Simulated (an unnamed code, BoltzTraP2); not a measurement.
**Carriers in NaScSe2 (invented, CuAu-ordered zincblende type)**

Aim: where do the bands of NaScSe2 (invented, CuAu-ordered zincblende type) have their extrema, how heavy are electrons and holes, and what Seebeck coefficient follows?

Method: DFT LDA, scalar-relativistic, plane waves, PAW, in the unnamed code.

Most raw output is cut from this account.

### Step 1. Set-up

The structure is tetragonal, space group P-4m2 (No. 115). Conventional cell: a = 4.695 Å, b = 4.695 Å, c = 6.640 Å, α = 90.00°, β = 90.00°, γ = 90.00°. Na has 4 Se at 2.88 Å nearest. Nearest to Sc lie 4 Se at 2.88 Å. Nearest to Se lie 2 Na at 2.88 Å and 2 Sc at 2.88 Å. Farther neighbours and most contacts between anions are not listed.

Structure file:

```cif
data_structure
_symmetry_space_group_name_H-M 'P 1'
_symmetry_Int_Tables_number 1
_cell_length_a 4.6949
_cell_length_b 4.6949
_cell_length_c 6.6395
_cell_angle_alpha 90.000
_cell_angle_beta 90.000
_cell_angle_gamma 90.000
_cell_volume 146.35
loop_
_atom_site_label
_atom_site_type_symbol
_atom_site_fract_x
_atom_site_fract_y
_atom_site_fract_z
_atom_site_occupancy
Na1 Na 0.00000 0.00000 0.00000 1
Sc2 Sc 0.50000 0.50000 0.50000 1
Se3 Se 0.00000 0.50000 0.25000 1
Se4 Se 0.50000 0.00000 0.75000 1
```

### Step 2. A first look on a coarse mesh

A cheap first run: it tells metal from semiconductor and sets the mesh and the occupations of what follows.

input.yaml

```yaml
crystal:
  lattice:
    - [4.69486, 0.0, 0.0]
    - [0.0, 4.69486, 0.0]
    - [0.0, 0.0, 6.63953]
  atoms:
    - { symbol: Na, position: [0.0, 0.0, 0.0] }
    - { symbol: Sc, position: [0.5, 0.5, 0.5] }
    - { symbol: Se, position: [0.0, 0.5, 0.25] }
    - { symbol: Se, position: [0.5, 0.0, 0.75] }
kpoints:
  mp_grid: { grid: [4, 4, 4] }
hamiltonian:
  xc: lda
scf:
  occupations: { method: gaussian, width: 0.1 }
output:
  forces: true
  stress: true
  eigenvalues: true
```

On the command line:

```
$ dft run input.yaml --threads 2 --pin off --max-ram 5120MiB --backend cpu --events-out ev --progress --plain --runs-dir out
```

The job ended after 3.5 s (2 threads of Intel Xeon Platinum 8488C (Sapphire Rapids), shared host; peak memory 0.42 GiB; 6.4 s of CPU time).

A gap read on the k-mesh alone can miss the band edges.

Numbers from this step:

```yaml
free_energy: -14326.0049 eV
pressure: -7.505 GPa
energy_per_atom: -3581.5012 eV
volume_per_atom: 36.59 Å³
vbm_k: 0, 0, -0.5
cbm_k: 0.25, 0.25, 0
gap_on_the_ground_state_mesh: 1.914 eV
direct_gap_on_the_ground_state_mesh: 1.946 eV
```

Force by atom:

```csv
atom,x (eV/Å),y (eV/Å),z (eV/Å),size
Na1,0.00,0.00,0.00,0.00
Sc2,0.00,0.00,0.00,0.00
Se3,0.00,0.00,1.68,1.68
Se4,0.00,0.00,-1.68,1.68
```

The cell starts stretched (-7.5 GPa), and the mesh shows a gap of 1.91 eV.

### Step 3. Rough relaxation

The start is far from rest, so a rough relaxation on the coarse mesh comes first.

Edit input.yaml of step 2 so:

```diff
@@ -20 +20,6 @@
   eigenvalues: true
+relax:
+  adjacent_minimum: "off"
+  f_tol: 0.05
+  max_steps: 80
+  cell: { stress_tol: 0.5 }
```

Wall time 32 s (2 threads); peak memory 0.46 GiB.

The steps of the relaxation:

```csv
step,energy less that of the first step (eV),largest force component (eV/Å),pressure (GPa),volume (Å³)
1,0.0000,1.6799,-7.51,146.35
2,-1.0175,0.7382,-5.25,133.29
3,-1.3800,0.4237,-0.09,118.08
4,-1.4202,0.0860,-0.22,115.99
5,-1.4325,0.0481,0.18,113.83
6,-1.4383,0.0586,0.14,113.90
7,-1.4417,0.0028,0.04,114.51
8*,-1.4400,0.0029,0.03,114.51
```

Relaxation steps marked * repeat the geometry before them on a plane-wave basis chosen anew for their cell, so energy and pressure can jump there.

Forces are held to the 8 operations that the run works with; a distortion that breaks them can't arise in this run.

```csv
"conventional cell, symmetrised",before,after,change
a (Å),4.695,4.143,-11.8 %
b (Å),4.695,4.143,-11.8 %
c (Å),6.640,6.672,+0.5 %
volume (Å³/atom),36.59,28.63,-21.8 %
```

The atoms that moved most (Å, as changes of fractional coordinates times the final cell):

```csv
atom,dx,dy,dz,length
Se4,0.000,0.000,-0.219,0.219
Se3,0.000,0.000,0.219,0.219
```

Final coordinates:

```xyz
4
Lattice="4.1428 0.0000 0.0000 0.0000 4.1428 0.0000 0.0000 0.0000 6.6722" Properties=species:S:1:pos:R:3 pbc="T T T"
Na    0.0000    0.0000    0.0000
Sc    2.0714    2.0714    3.3361
Se    0.0000    2.0714    1.8866
Se    2.0714    0.0000    4.7856
```

This step gave:

```yaml
free_energy: -14327.4448 eV
pressure: 0.03205 GPa
energy_per_atom: -3581.8612 eV
volume_per_atom: 28.63 Å³
cbm_k: -0.5, -0.5, 0
gap_on_the_ground_state_mesh: 2.210 eV
direct_gap_on_the_ground_state_mesh: 2.760 eV
```

The relaxation ends with a largest force component of 0.0029 eV/Å and a pressure of 0.03 GPa.

### Step 4. Relaxing the structure

Band edges move by tens of meV for each per cent of volume, so cell and ions are relaxed before anything is read from the bands.

input.yaml

```yaml
crystal:
  lattice:
    - [4.1428373416, 0.0, 0.0]
    - [0.0, 4.1428373416, 0.0]
    - [0.0, 0.0, 6.6721581804]
  atoms:
    - { symbol: Na, position: [0.0, 0.0, 0.0] }
    - { symbol: Sc, position: [0.5, 0.5, 0.5] }
    - { symbol: Se, position: [0.0, 0.5, 0.2827575687] }
    - { symbol: Se, position: [0.5, 0.0, 0.7172424313] }
kpoints:
  mp_grid: { grid: [8, 8, 4] }
hamiltonian:
  xc: lda
scf:
  occupations: { method: gaussian, width: 0.02 }
output:
  forces: true
  stress: true
  eigenvalues: true
  write_density: true
  write_potential: true
  elf: true
  volumetric_format: npy
relax:
  adjacent_minimum: "off"
  f_tol: 0.005
  max_steps: 80
  cell: { stress_tol: 0.05 }
```

The job ended after 16 s (2 threads; peak memory 0.5 GiB).

Little changed from the start: no atom moved by 0.005 Å and no cell edge by 0.1 %.

This step gave:

```yaml
free_energy: -14327.4493 eV
pressure: 0.01641 GPa
energy_per_atom: -3581.8623 eV
direct_gap_on_the_ground_state_mesh: 2.759 eV
```

ELF in the ac plane at fractional y = 0.000, with atoms of Na and Se within 0.2 Å of it. It is the smooth field of the valence electrons, not physical close to the nuclei.

Values, 22 rows by 14 columns, each cell a mean:
```
0.40 0.55 0.45 0.10 0.10 0.38 0.61 0.64 0.56 0.29 0.04 0.17 0.57 0.50
0.58 0.53 0.20 0.06 0.35 0.67 0.77 0.78 0.75 0.62 0.18 0.06 0.34 0.55
0.22 0.12 0.06 0.28 0.72 0.81 0.82 0.82 0.82 0.81 0.58 0.19 0.06 0.16
0.03 0.05 0.28 0.64 0.82 0.83 0.80 0.78 0.81 0.83 0.78 0.56 0.14 0.04
0.05 0.17 0.59 0.78 0.82 0.78 0.57 0.49 0.66 0.80 0.82 0.76 0.42 0.12
0.07 0.24 0.65 0.78 0.80 0.67 0.27 0.15 0.43 0.73 0.81 0.77 0.50 0.17
0.06 0.22 0.62 0.76 0.78 0.67 0.29 0.17 0.44 0.72 0.79 0.74 0.48 0.16
0.05 0.17 0.54 0.71 0.77 0.75 0.60 0.54 0.67 0.76 0.76 0.69 0.39 0.12
0.04 0.11 0.42 0.64 0.74 0.77 0.77 0.76 0.77 0.76 0.72 0.60 0.28 0.08
0.02 0.06 0.24 0.47 0.67 0.73 0.76 0.76 0.75 0.72 0.61 0.41 0.14 0.04
0.02 0.03 0.11 0.26 0.50 0.63 0.71 0.72 0.68 0.60 0.41 0.21 0.06 0.02
0.02 0.02 0.04 0.09 0.21 0.35 0.47 0.50 0.43 0.31 0.15 0.07 0.03 0.02
0.03 0.03 0.03 0.04 0.08 0.14 0.21 0.23 0.18 0.12 0.06 0.04 0.03 0.03
0.04 0.04 0.04 0.04 0.04 0.05 0.06 0.06 0.05 0.04 0.04 0.04 0.04 0.04
0.05 0.05 0.04 0.04 0.03 0.03 0.03 0.03 0.03 0.03 0.04 0.04 0.04 0.05
0.06 0.05 0.05 0.04 0.03 0.03 0.02 0.02 0.02 0.03 0.04 0.04 0.05 0.05
0.05 0.05 0.05 0.04 0.03 0.02 0.02 0.01 0.02 0.03 0.04 0.04 0.05 0.05
0.02 0.03 0.03 0.03 0.03 0.02 0.01 0.01 0.01 0.02 0.03 0.03 0.03 0.03
0.11 0.08 0.03 0.01 0.01 0.01 0.01 0.01 0.01 0.01 0.01 0.02 0.04 0.09
0.51 0.43 0.17 0.03 0.01 0.01 0.02 0.02 0.02 0.01 0.01 0.04 0.28 0.46
0.48 0.58 0.47 0.12 0.01 0.03 0.07 0.08 0.06 0.02 0.02 0.20 0.58 0.55
0.23 0.47 0.55 0.17 0.02 0.10 0.26 0.30 0.21 0.07 0.03 0.28 0.60 0.40
```
Columns run along a (4.1 Å), rows up along c (6.7 Å). Atoms in or near the plane, at fractional coordinates: Na at (0.00, 0.00), Se at (0.50, 0.72).

Electrostatic potential energy in the ac plane at fractional y = 0.000, with atoms of Na and Se within 0.2 Å of it. With pseudopotentials it is smooth inside the atoms' cores, unlike the true potential.

Ten even steps from '_' (-26 eV) to '@' (10 eV), each cell a mean:
```
____==##%%@@@@@@@@@@%%##::__
..--**%%%%@@%%%%@@@@%%%%++::
####%%%%%%##****##%%%%%%%%##
%%%%%%%%##==------++%%%%%%%%
@@@@@@%%++--==++==--**%%@@@@
@@@@@@%%--==**##++--++%%@@@@
@@@@@@%%----**##++--++%%@@@@
@@@@@@%%++--====----##@@@@@@
@@@@@@@@##++----==**%%@@@@@@
@@@@@@@@@@%%####%%%%@@@@@@@@
@@@@@@@@@@@@@@@@@@@@@@@@@@@@
@@@@@@@@@@@@@@@@@@@@@@@@@@@@
@@@@@@@@@@@@@@@@@@@@@@@@@@@@
@@@@@@@@@@@@@@@@@@@@@@@@@@@@
@@@@@@@@@@@@@@@@@@@@@@@@@@@@
@@@@@@@@@@@@@@@@@@@@@@@@@@@@
@@@@@@@@@@@@@@@@@@@@@@@@@@@@
@@@@@@@@@@@@@@@@@@@@@@@@@@@@
##%%%%%%@@@@@@@@@@@@@@%%%%##
--++##%%@@@@@@@@@@@@%%%%**==
____++##%%@@@@@@@@@@%%##::__
____--##%%@@@@@@@@@@%%**..__
```
Columns run along a (4.1 Å; values clipped at the 3rd and 97th percentile), rows up along c (6.7 Å). Atoms in or near the plane, at fractional coordinates: Na at (0.00, 0.00), Se at (0.50, 0.72).

Valence density in the ac plane at fractional y = 0.000, with atoms of Na and Se within 0.2 Å of it. It is the smooth field of the valence electrons, not physical close to the nuclei.

Ten steps, logarithmic in the rise over the least value, from '_' (0 e/Å³) to '@' (33 e/Å³), each cell a mean:
```
%%**::________________..==##
++==..________..________::==
..______......::....______..
______....::------::..______
______..::==**##++--....____
______..::++@@@@##==::..____
______..::++%%@@##==::..____
______..::--****++--....____
________..::----::::..______
__________..........________
______________..____________
____________________________
____________________________
____________________________
____________________________
____________________________
____________________________
____________________________
____________________________
--::____________________..::
##**::__________________==**
%%##--________________..++%%
```
Columns run along a (4.1 Å), rows up along c (6.7 Å). Atoms in or near the plane, at fractional coordinates: Na at (0.00, 0.00), Se at (0.50, 0.72).

### Step 5. Tight relaxation

The runs that follow take small differences, which need a base closer to rest than an ordinary relaxation gives.

input.yaml, the sections that differ from step 4:

```yaml
scf:
  occupations: { method: fixed }
output:
  forces: true
  stress: true
  eigenvalues: true
relax:
  adjacent_minimum: "off"
  f_tol: 0.001
  max_steps: 60
  cell: { stress_tol: 0.01 }
# crystal, kpoints, hamiltonian: as in step 4
```

Wall time 29 s (2 threads); peak memory 0.49 GiB; 56 s of CPU time.

Little changed from the start: no atom moved by 0.005 Å and no cell edge by 0.1 %.

This step gave:

```yaml
pressure: 1.42e-4 GPa
volume_per_atom: 28.64 Å³
gap_on_the_ground_state_mesh: 2.209 eV
direct_gap_on_the_ground_state_mesh: 2.758 eV
```

### Step 6. Bands over the whole zone

A mesh of 14×14×10 points at fixed density shows where the extrema lie and feeds the interpolation.

input.yaml

```yaml
crystal:
  lattice:
    - [4.1431714755, 0.0, 0.0]
    - [0.0, 4.1431714755, 0.0]
    - [0.0, 0.0, 6.6725798204]
  atoms:
    - { symbol: Na, position: [0.0, 0.0, 0.0] }
    - { symbol: Sc, position: [0.5, 0.5, 0.5] }
    - { symbol: Se, position: [0.0, 0.5, 0.2826963469] }
    - { symbol: Se, position: [0.5, 0.0, 0.7173036531] }
kpoints:
  mp_grid: { grid: [8, 8, 4] }
  band_path:
    path:
      - [[0.0, 0.0, 0.0], [0.0, 0.5, 0.0], [0.5, 0.5, 0.0], [0.0, 0.0, 0.0], [0.0, 0.0, 0.5], [0.0, 0.5, 0.5], [0.5, 0.5, 0.5], [0.0, 0.0, 0.5]]
      - [[0.0, 0.5, 0.0], [0.0, 0.5, 0.5]]
      - [[0.5, 0.5, 0.0], [0.5, 0.5, 0.5]]
    npoints: 8
hamiltonian:
  xc: lda
scf:
  occupations: { method: gaussian, width: 0.01 }
  n_extra_bands: 10
output:
  eigenvalues: true
  boltztrap: { nscf_kmesh: [14, 14, 10] }
checkpoint:
  read: start.run
  write: ck
  compress: false
  write_wavefunctions: false
  write_every: 100000
```

The job ended after 35 s (2 threads; peak memory 0.71 GiB).

The electronic bands at the labelled points (eV, zero at the Fermi level of the run; v1 is the highest filled band, c1 the lowest empty one):

```csv
point,v4,v3,v2,v1,c1,c2,c3,c4
Γ,-2.30,-2.25,-1.15,-1.15,1.70,1.95,1.99,2.44
halfway,-2.37,-2.23,-1.95,-1.17,1.74,2.09,2.16,3.24
X,-2.65,-2.15,-2.14,-1.20,1.85,2.29,2.38,2.44
halfway,-2.37,-2.24,-2.01,-1.61,1.45,1.64,2.08,2.43
M,-2.36,-1.85,-1.85,-1.67,1.10,1.10,2.08,2.19
halfway,-2.45,-2.38,-2.08,-1.53,1.44,1.88,2.20,3.08
Γ,-2.30,-2.25,-1.15,-1.15,1.70,1.95,1.99,2.44
halfway,-2.31,-2.31,-1.12,-1.12,1.70,1.95,2.08,2.99
Z,-2.32,-2.32,-1.10,-1.10,1.65,1.95,2.37,3.77
halfway,-2.43,-2.24,-1.68,-1.15,1.65,2.10,2.60,3.09
R,-2.35,-2.16,-1.67,-1.19,1.82,2.35,2.42,2.92
halfway,-2.54,-2.11,-2.04,-1.55,1.61,1.63,2.09,2.67
A,-2.62,-2.07,-1.91,-1.91,1.21,1.21,2.11,2.16
halfway,-2.53,-2.34,-1.99,-1.44,1.55,1.95,2.14,3.06
Z,-2.32,-2.32,-1.10,-1.10,1.65,1.95,2.37,3.77
jump to X,-2.65,-2.15,-2.14,-1.20,1.85,2.29,2.38,2.44
halfway,-2.48,-2.15,-1.88,-1.19,1.83,2.37,2.43,2.55
R,-2.35,-2.16,-1.67,-1.19,1.82,2.35,2.42,2.92
jump to M,-2.36,-1.85,-1.85,-1.67,1.10,1.10,2.08,2.19
halfway,-2.48,-1.88,-1.88,-1.86,1.16,1.16,2.09,2.28
A,-2.62,-2.07,-1.91,-1.91,1.21,1.21,2.11,2.16
```

The path shows an indirect gap of 2.21 eV (valence top at Z, conduction bottom at M). The least direct gap is 2.76 eV.

### Step 7. Effective masses

The curvature is taken from levels at small steps around each extremum, in 13 directions and at two step lengths.

input.yaml, the sections that differ from step 6:

```yaml
kpoints:
  mp_grid: { grid: [8, 8, 4] }
output:
  eigenvalues: true
  eigenstates:
    kpoints:
      - [-0.5, -0.5, 0.0]
      - [-0.49472475, -0.5, 0.0]
      - [-0.5, -0.49472475, 0.0]
      - [-0.5, -0.5, 0.008495792]
      - [-0.496269835, -0.496269835, 0.0]
      - [-0.496269835, -0.503730165, 0.0]
      - [-0.496269835, -0.5, 0.006007432]
      - [-0.496269835, -0.5, -0.006007432]
      [... 204 more points cut here ...]
# crystal, hamiltonian, scf, checkpoint: as in step 6
```

Elapsed: 31 s, on 2 threads; peak memory 0.71 GiB; 61 s of CPU time.

This step gave:

| Quantity | Value |
| --- | --- |
| gap | 2.209 eV |
| least direct gap at the extrema | 2.758 eV |

Principal masses from central differences at 0.008 and 0.03 1/Å; none where several bands meet, where no mass tensor could be fitted or where the gap at the point is too small for a parabola. Band extrema:

```csv
band,point,k1,k2,k3,valleys in the zone,degeneracy,E - E_VBM (eV),direct gap there (eV),m1 (m_e),m2 (m_e),m3 (m_e),DOS mass of one valley (m_e),conductivity mass (m_e),non-parabolicity (1/eV)
conduction,M,-0.5,-0.5,0,1,2,2.209,2.775,-,-,-,-,-,-
conduction,Z,0,0,-0.5,1,1,2.758,2.758,3.53,3.53,4.7,3.88,3.85,-
conduction,Γ,0,0,0,1,1,2.805,2.847,1.81,2.01,2.01,1.94,1.94,-
valence,Z,0,0,-0.5,1,2,0,2.758,-,-,-,-,-,-
```

Cartesian directions of the cell. Directional masses, by row:

```csv
band,point,branch from the edge,offset from the edge (eV),m along 100 (m_e),m along 010 (m_e),m along 001 (m_e),m along 110 (m_e),m along 101 (m_e),m along 011 (m_e),m along 111 (m_e)
conduction,M,1,0,-,-,3.27,5.14,6.99,6.99,4.31
conduction,M,2,0,0.852,0.852,3.27,1.05,1.35,1.35,1.36
conduction,Z,1,0,3.54,3.54,4.73,3.52,4.03,4.03,3.84
conduction,Γ,1,0,1.99,1.99,1.82,2.02,1.9,1.9,1.94
valence,Z,1,0,11.1,11.1,8.5,2.08,9.67,9.67,2.78
valence,Z,2,0,0.504,0.504,8.5,0.63,0.952,0.952,0.909
```

Band alignment, in eV, zero at the valence-band maximum:

```csv
,energy (eV)
conduction M,2.21
conduction M,2.21
conduction Z,2.76
conduction Γ,2.81
valence Z,0.00
valence Z,0.00
```

The refined gap is 2.209 eV, within a few meV of the value on the ground-state mesh.

(Continued in part 2 of 2.)

[Launcher and loader lines and one remark on files are left out of these logs.]

[Logs are printed without paths, hosts, clocks, repeated set-up lines and the standing remarks that a program may print on its own settings, such as how far it seeks lower states.]

[Hosts, paths, dates, database ids (printed as entryN), source tags and the programs' standing remarks are cut or masked in the printed files.]
